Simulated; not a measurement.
# Simulated STM of Ag(100)-c(2x2)-As, hollow site, part 2 of 3

Aim: Tersoff-Hamann images and vacuum spectra of Ag(100)-c(2x2)-As, hollow site.

Plane-wave DFT, PBE-D3(BJ), built-in PAW (the session's first sound run).

So far, work function, upper face (eV): step 2 (relaxation) 4.87.

## 3. Images and spectra

This step: plane-wave DFT, PBE-D3(BJ), built-in PAW; Tersoff-Hamann images.

In the Tersoff-Hamann model the current follows the density of the states between the Fermi level and the bias, at the tip's place. That density is a faint tail, so the mesh is dense, empty bands are added and converged tightly, and narrow windows give the spectrum.

input.yaml reads:

```yaml
crystal:
  lattice:
    - [4.09, 0.0, 0.0]
    - [0.0, 4.09, 0.0]
    - [0.0, 0.0, 24.8861022243]
  atoms:
    - { symbol: Ag, position: [0.0, 0.5, 0.3415560992] }
    - { symbol: Ag, position: [0.5, 0.0, 0.3415560992] }
    - { symbol: Ag, position: [0.0, 0.0, 0.4237304784] }
    - { symbol: Ag, position: [0.5, 0.5, 0.4237304784] }
    - { symbol: Ag, position: [0.0, 0.5, 0.5042422188] }
    - { symbol: Ag, position: [0.5, 0.0, 0.5059303537] }
    - { symbol: Ag, position: [0.0, 0.0, 0.5885219704] }
    - { symbol: Ag, position: [0.5, 0.5, 0.5885219704] }
    - { symbol: As, position: [0.5, 0.0, 0.6523900096] }
kpoints:
  mp_grid: { grid: [14, 14, 1] }
hamiltonian:
  xc: pbe
  dispersion: d3bj
scf:
  occupations: { method: fermi_dirac, width: 0.05 }
  convergence: { dr2_threshold: 1.0e-09 }
  n_extra_bands: 20
efield:
  axis: 3
  dipole_correction: true
  ramp_position: 0.97
  ramp_width: 0.06
output:
  band_densities:
    - { e_range: [-0.1, 0] }
    - { e_range: [-0.5, 0] }
    - { e_range: [-1.0, 0] }
    - { e_range: [0, 0.1] }
    - { e_range: [0, 0.5] }
    - { e_range: [0, 1.0] }
    - { e_range: [-2.0, -1.8] }
    - { e_range: [-1.8, -1.6] }
    - { e_range: [-1.6, -1.4] }
    - { e_range: [-1.4, -1.2] }
    - { e_range: [-1.2, -1.0] }
    - { e_range: [-1.0, -0.8] }
    - { e_range: [-0.8, -0.6] }
    - { e_range: [-0.6, -0.4] }
    - { e_range: [-0.4, -0.2] }
    - { e_range: [-0.2, 0.0] }
    - { e_range: [0.0, 0.2] }
    - { e_range: [0.2, 0.4] }
    - { e_range: [0.4, 0.6] }
    - { e_range: [0.6, 0.8] }
    - { e_range: [0.8, 1.0] }
    - { e_range: [1.0, 1.2] }
    - { e_range: [1.2, 1.4] }
    - { e_range: [1.4, 1.6] }
    - { e_range: [1.6, 1.8] }
    - { e_range: [1.8, 2.0] }
  band_residual_tolerance: 0.0001
  dos: { projected: true, e_range: [-5, 4] }
  write_potential: true
  write_density: true
  volumetric_format: npy
```

Launch:

```sh
> dft run input.yaml --threads 4 --pin off --max-ram 6144MiB --backend cpu --events-out ev --progress --plain --runs-dir out
```

Numbers of over 12 decimals in the logs are rounded to 6 here.

Log:

```text
[...]
Crystal: 9 atoms, lattice volume = 416.297 Å³
Basis set: ecut = 420 eV, 8123 PW (Γ)
Bands: 104, of which v1, the nominal top of the filled ones, is band 84 counted from 1 (83 counted from 0)
Symmetry: 8 space group operations
[...]
k-points: 36 of 196
[...]
SCF iter   1: F=—  HF=-65582.523614 eV  |F-HF|=—  |Δ(HF+E_count)|=         —  Δρ=1.10e-3  dr2=1.67e-2  ethr=1.77e-3  p=-0.058 e·Å  D=-2.50e-2 V/Å  ΔV_dip=0.62 eV  dr2_dipole=4.95e-4  V_vac-E_F(+/−)=4.81/4.18 eV  ⟨swp⟩=7.0  Hψ=15505  notcnv=0  defer=213
[...]
SCF iter  10: F=-65582.533449 eV  HF=-65582.533449 eV  |F-HF|=2.91e-10  |Δ(HF+E_count)|=   4.12e-9  Δρ=3.87e-7  dr2=8.01e-10  ethr=1.00e-12  p=-0.059 e·Å  D=-2.58e-2 V/Å  ΔV_dip=0.64 eV  dr2_dipole=7.07e-11  V_vac-E_F(+/−)=4.88/4.24 eV  ⟨swp⟩=18.0  Hψ=17945  notcnv=0
SCF 1 converged in 10 iterations: F = -65582.533449 eV  dr2 = 8.01e-10
[...]
SCF converged after 10 iterations
Free energy (F): -65582.533449 eV
[...]
Internal energy: -65582.501247 eV  (E = F + TS)
E sigma→0 (E₀):  -65582.517348 eV
Entropy (-TS):   -0.032202 eV (-3.578 meV/atom)
Fermi energy:    3.399083 eV
Dipole field:    D = -0.025772 V/Å  (p = -0.059290 e·Å, saw-weighted, corrected)
Work function:   Φ+ = 4.8774 eV   Φ− = 4.2360 eV
[...]
--- Band table (eV; the first three rows and the last of 36) ---
  k-point 0: bands = [... 80 lower, 0.9263, 3.0840, 3.5391, 3.5391, 4.4359, 6.1459, 6.1459, 6.9443, ... 16 higher]
  k-point 1: bands = [... 80 lower, 1.0497, 3.0922, 3.3404, 3.6035, 4.5303, 5.7440, 6.2530, 7.0778, ... 16 higher]
  k-point 2: bands = [... 80 lower, 1.2798, 2.7090, 3.3051, 3.7677, 4.7950, 4.8873, 6.5607, 6.7320, ... 16 higher]
  k-point 35: bands = [... 80 lower, 1.8858, 2.8183, 2.8183, 2.9006, 2.9531, 3.2861, 3.5420, 3.5420, ... 16 higher]
--- Band densities, each state counted as filled ---
  window                                       electrons  max residual (eV)  cut levels
  e_range: [-0.1, 0]                            0.489796             2.4e-6           0
  e_range: [-0.5, 0]                            1.530612             2.4e-6           0
  e_range: [-1, 0]                              3.285714             2.4e-6           0
  e_range: [0, 0.1]                             0.367347             2.9e-6           0
  e_range: [0, 0.5]                             1.795918             1.2e-5           0
  e_range: [0, 1]                               3.387755             4.7e-5           0
  e_range: [-2, -1.8]                           0.632653             2.5e-6           0
  e_range: [-1.8, -1.6]                         0.867347             2.8e-6           0
  e_range: [-1.6, -1.4]                         0.428571             2.3e-6           0
  e_range: [-1.4, -1.2]                         0.489796             2.4e-6           0
  e_range: [-1.2, -1]                           0.530612             2.4e-6           0
  e_range: [-1, -0.8]                           1.000000             2.2e-6           0
  e_range: [-0.8, -0.6]                         0.612245             2.0e-6           0
  e_range: [-0.6, -0.4]                         0.326531             2.1e-6           0
  e_range: [-0.4, -0.2]                         0.602041             2.4e-6           0
  e_range: [-0.2, 0]                            0.744898             2.4e-6           0
  e_range: [0, 0.2]                             0.897959             1.2e-5           0
  e_range: [0.2, 0.4]                           0.653061             8.8e-6           0
  e_range: [0.4, 0.6]                           0.693878             4.3e-5           0
  e_range: [0.6, 0.8]                           0.489796             3.4e-5           0
  e_range: [0.8, 1]                             0.653061             4.7e-5           0
  e_range: [1, 1.2]                             0.826531             2.8e-5           0
  e_range: [1.2, 1.4]                           0.367347             3.2e-5           0
  e_range: [1.4, 1.6]                           0.571429             3.5e-5           0
  e_range: [1.6, 1.8]                           0.204082             2.2e-5           0
  e_range: [1.8, 2]                             0.346939             1.6e-5           0
```

Run time: 39 s. Hardware: 4 threads of Intel Xeon Platinum 8488C (Sapphire Rapids), shared host; peak memory 2.2 GiB; 2.5 min of CPU time.

This step gave:

| Item | Value |
| --- | --- |
| energy at zero smearing | -65582.5173 eV |
| work function, upper face | 4.877 eV |
| work function, lower face | 4.236 eV |
| dipole along the normal | -0.05929 e·Å |
| decay constant at -0.1 V | 1.142 Å⁻¹ |
| decay constant at -0.5 V | 1.169 Å⁻¹ |
| decay constant at -1 V | 1.231 Å⁻¹ |
| decay constant at +0.1 V | 1.130 Å⁻¹ |
| decay constant at +0.5 V | 1.151 Å⁻¹ |
| decay constant at +1 V | 1.145 Å⁻¹ |
| step between the vacuum levels | 0.6414 eV |

Tip height over the top atom over a1 and a2. Constant current at the density 4.927e-07 e/Å^3, sample bias +0.1 V.

Ten even steps from '_' (4.88 Å) to '@' (5.10 Å), each cell a mean:
```
++++++++++****####%%%%@@@@@@@@@@@@@@@@@@%%%%####****++++++++
====++++++****####%%%%@@@@@@@@@@@@@@@@@@%%%%####****++++++==
========++++****####%%%%%%@@@@@@@@@@%%%%%%####****++++======
----======++++****####%%%%%%%%%%%%%%%%%%####****++++======--
--------====++++****######%%%%%%%%%%######****++++====------
::::::------====++******##############******++====------::::
....::::::----====++++******************++++====----::::::..
........::::----====++++++**********++++++====----::::......
______......::----======++++++++++++++======----::......____
________....::::----======++++++++++======----::::....______
__________..::::----========++++++========----::::..________
________....::::----======++++++++++======----::::....______
________....::::----====++++++++++++++====----::::....______
____......::::----====++++++++**++++++++====----::::......__
......::::----====++++++**************++++++====----::::....
::::::::----====++++******##########******++++====----::::::
--------======++******########%%########******++======------
------====++++****######%%%%%%%%%%%%%%######****++++====----
========++++****####%%%%%%@@@@@@@@@@%%%%%%####****++++======
======++++****####%%%%%%@@@@@@@@@@@@@@%%%%%%####****++++====
++++++++++****####%%%%@@@@@@@@@@@@@@@@@@%%%%####****++++++++
++++++++****####%%%%%%@@@@@@@@@@@@@@@@@@%%%%%%####****++++++
```
Columns: a1 from 0 to 0.967; rows upwards: a2 from 0 to 0.967.

Tip height over the top atom over a1 and a2. Constant current at the density 1.145e-04 e/Å^3, sample bias +0.5 V.

Ten even steps from '0' (2.32 Å) to '9' (3.29 Å), each cell a mean:
```
556667788999999999999988776665
556667788899999999999888776665
555667778889999999998887776655
455566777888899999888877766555
444556677788888888888777665544
334445566777888888877766554443
223344556667777777776665544332
222234455666677777666655443222
111223344556666666665544332211
000122334455566666555443322100
000112334455555555555443321100
000122334455556665555443322100
001123344555666666655544332110
112233445566666666666554433221
223344556667777777776665544332
333445566777788888777766554433
444455667778888888887776655444
445566677888899999888877666554
555666778889999999998887766655
555667788899999999999888776655
556667788899999999999888776665
566677788999999999999988777666
```
Columns: a1 from 0 to 0.967; rows upwards: a2 from 0 to 0.967.

Tip height over the top atom over a1 and a2. Constant current at the density 1.934e-06 e/Å^3, sample bias +1 V.

Ten even steps from '0' (4.83 Å) to '9' (5.13 Å), each cell a mean:
```
555566778889999999998887766555
455556677889999999998877665555
444556677788999999988777665544
444445566778888888887766554444
333344556677788888777665544333
222334455666777777766655443322
112223344556666666665544332221
111122334455566666555443322111
000112233445555555554433221100
000011223344555555544332211000
000011223344455555444332211000
000011223344455555444332211000
000112233444555555544433221100
011122334455566666555443322111
112223344556666666665544332221
222333445566777777766554433322
333344556677778887777665544333
334445566778888888887766554443
444455667788899999888776655444
445556677889999999998877665554
555566778889999999998887766555
555566778899999999999887766555
```
Columns: a1 from 0 to 0.967; rows upwards: a2 from 0 to 0.967.

Tip height over the top atom over a1 and a2. Constant current at the density 4.660e-05 e/Å^3, sample bias -0.1 V.

Ten even steps from '0' (2.50 Å) to '9' (3.27 Å), each cell a mean:
```
555566778899999999999887766555
455566778889999999998887766555
445556677888999999988877665554
444455667788889998888776655444
334445566778888888887766554443
233344556677777777777665544333
222233455566677777666555433222
111223344556666666665544332211
001122334455555555555443322110
000112233444555555544433221100
000011223344455555444332211000
000012233444555555544433221000
000112234445555555554443221100
111223344555666666655544332211
222233445566667776666554433222
223344556667777777776665544332
333445566777888888877766554433
444455667788888888888776655444
444556677888999999988877665544
455566778889999999998887766555
555566778899999999999887766555
555566778899999999999887766555
```
Columns: a1 from 0 to 0.967; rows upwards: a2 from 0 to 0.967.

Density over a1 and a2. Constant height 5 Å over the top atom, sample bias -1 V.

Ten even steps from '0' (0.69 × 1e-6 e/Å³) to '9' (1.30 × 1e-6 e/Å³), each cell a mean:
```
333445567788999999988776554433
333445566788899999888766554433
333344556678888988887665544333
222334455667788888776655443322
222233445566677777666554433222
111222334455666666655443322211
111112233444555555544433221111
000111223334444444443332211100
000001122233344444333222110000
000001112223333333332221110000
000000112223333333332221100000
000001112223333333332221110000
000001122233344444333222110000
000011222334444444443322211000
111112233344555555544333221111
111122334455566666555443322111
222223344556667776665544332222
222333455667778887776655433322
333334556677888888877665543333
333444566778899999887766544433
333445567788999999988776554433
334445567788999999988776554443
```
Columns: a1 from 0 to 0.967; rows upwards: a2 from 0 to 0.967.

The local density of states 4 A over the top atom by energy, zero at the Fermi level; values in e/(Å³ eV):

```csv
energy (eV),mean over the cell,over As (atom 9),over Ag (atom 7)
-1.90,4.2e-6,9.4e-6,3.2e-6
-1.70,3.4e-6,7.8e-6,2.5e-6
-1.50,2.2e-6,4.4e-6,2.0e-6
-1.30,5.4e-6,9.1e-6,5.1e-6
-1.10,5.9e-6,1.0e-5,5.2e-6
-0.90,1.1e-5,2.3e-5,8.9e-6
-0.70,3.8e-6,8.3e-6,3.0e-6
-0.50,1.4e-6,1.5e-6,1.5e-6
-0.30,1.4e-5,2.3e-5,1.4e-5
-0.10,2.5e-5,3.8e-5,2.3e-5
-0.05,4.9e-5,7.2e-5,4.6e-5
0.05,4.8e-5,7.5e-5,4.6e-5
0.10,3.1e-5,4.7e-5,3.0e-5
0.30,2.6e-5,4.5e-5,2.4e-5
0.50,1.3e-5,2.1e-5,1.2e-5
0.70,1.0e-5,1.9e-5,9.0e-6
0.90,1.6e-5,2.8e-5,1.5e-5
1.10,3.4e-5,6.3e-5,3.0e-5
1.30,2.3e-5,2.9e-5,2.3e-5
1.50,4.1e-5,4.8e-5,4.0e-5
1.70,1.4e-5,2.1e-5,1.3e-5
1.90,2.8e-5,4.6e-5,2.6e-5
```

States from 0 to 0.5 eV. Table of planar mean of the window's density by height over the top atom:

```csv
height over the top atom (Å),planar mean of the window's density (e/Å³)
1.50,0.00322
1.75,0.00187
2.00,0.00107
2.25,6.1e-4
2.50,3.5e-4
2.75,2.0e-4
3.00,1.1e-4
3.25,6.5e-5
3.50,3.7e-5
3.75,2.1e-5
4.00,1.2e-5
4.25,6.6e-6
4.50,3.7e-6
4.75,2.1e-6
5.00,1.1e-6
5.25,6.4e-7
5.50,3.6e-7
5.75,2.0e-7
6.00,1.1e-7
6.25,6.4e-8
6.50,3.6e-8
6.75,2.1e-8
7.00,1.2e-8
```

Projected DOS per atom over height of the atomic layer and energy from the Fermi level. Layers: Ag2 Ag2 Ag2 Ag2 As from below.

Ten even steps from '_' (0.07 states/eV) to '@' (4.53 states/eV), each cell a mean:
```
__________
__________
__________
__________
__________
__________
__________
________..
________::
________--
________..
________::
________..
________..
________::
__________
::....____
@@@@**::__
@@++%%==__
@@==**%%__
##****%%__
++**####__
```
Columns: height of the atomic layer (Å) from 8.5 to 16.2 (not evenly spaced); rows upwards: energy from the Fermi level (eV) from -4.97 to 3.92.

Band density in the ca plane at fractional y = 0.000, with atoms of Ag and As within 0.2 Å of it.

Ten even steps from '0' (-0.34 × 1e-2 Å⁻³) to '9' (2.59 × 1e-2 Å⁻³), each cell a mean:
```
11111123664222221136872111111111111111111111
12211112222112221223322222211111111111111111
22221111111122211122112343322111111111111111
22222111111222321111124545542111111111111111
32352211111223652111135412663211111111111111
32362211111223752111136301663211111111111111
32232111111222432111135534653211111111111111
22221111111122221111123444432111111111111111
22211111111122211222212233221111111111111111
11111113443212221235652221111111111111111111
11111113784222221137962111111111111111111111
```
Columns run along c (16.0 Å, from fractional 0.30 to 0.94 of the cell), rows up along a (4.1 Å). Atoms in or near the plane, at fractional coordinates: Ag at (0.34, 0.50), Ag at (0.42, 0.00), Ag at (0.51, 0.50), Ag at (0.59, 0.00), As at (0.65, 0.50).

Band density in the ca plane at fractional y = 0.000, with atoms of Ag and As within 0.2 Å of it.

Values in Å⁻³, 6 rows by 16 columns, each cell a mean:
```
0.005 0.005 0.010 0.026 0.007 0.007 0.012 0.042 0.010 0.007 0.002 0.000 0.000 0.000 0.000 0.000
0.008 0.007 0.006 0.006 0.008 0.008 0.007 0.007 0.027 0.027 0.006 0.001 0.000 0.000 0.000 0.000
0.011 0.026 0.004 0.006 0.011 0.030 0.005 0.009 0.021 0.024 0.013 0.001 0.000 0.000 0.000 0.000
0.010 0.018 0.005 0.006 0.010 0.022 0.005 0.009 0.027 0.030 0.011 0.001 0.000 0.000 0.000 0.000
0.007 0.006 0.006 0.008 0.008 0.007 0.008 0.010 0.020 0.020 0.004 0.000 0.000 0.000 0.000 0.000
0.005 0.005 0.011 0.035 0.007 0.007 0.013 0.057 0.009 0.005 0.001 0.000 0.000 0.000 0.000 0.000
```
Columns run along c (16.0 Å, from fractional 0.30 to 0.94 of the cell), rows up along a (4.1 Å). Atoms in or near the plane, at fractional coordinates: Ag at (0.34, 0.50), Ag at (0.42, 0.00), Ag at (0.51, 0.50), Ag at (0.59, 0.00), As at (0.65, 0.50).

Band density in the ca plane at fractional y = 0.000, with atoms of Ag and As within 0.2 Å of it.

Ten even steps from '0' (-0.02 Å⁻³) to '9' (0.20 Å⁻³), each cell a mean:
```
11111112442111111125862111111110000000000000
11111111121111111123321222111111000000000000
11111111111111111111112343321111000000000000
11111111111111211111123444431111000000000000
11232111111112431111124311542111100000000000
11243111111112432111124200442111100000000000
11121111111111221111123433532111100000000000
11111111111111111111123444321111000000000000
11111111111111111122212232211111000000000000
11111111231111111124641121111111000000000000
11111112552111111126962111111110000000000000
```
Columns run along c (16.0 Å, from fractional 0.30 to 0.94 of the cell), rows up along a (4.1 Å). Atoms in or near the plane, at fractional coordinates: Ag at (0.34, 0.50), Ag at (0.42, 0.00), Ag at (0.51, 0.50), Ag at (0.59, 0.00), As at (0.65, 0.50).

By hand: a state at energy E under a flat barrier decays with κ = 0.512 √(barrier in eV) Å⁻¹. For the window at +0.1 V the mean barrier is 4.88 − (+0.05) = 4.83 eV, so κ = 1.13 Å⁻¹ for states at the zone centre; the fit gives 1.13 Å⁻¹. The two agree.

Over the biases and setpoints the corrugation runs from 0.18 to 1.0 Å.

[end of part 2 of 3]

[Logs are printed without paths, hosts, clocks, repeated set-up lines and the standing remarks that a program may print on its own settings, such as how far it seeks lower states.]

[Hosts, paths, dates, database ids (printed as entryN), source tags and the programs' standing remarks are cut or masked in the printed files.]
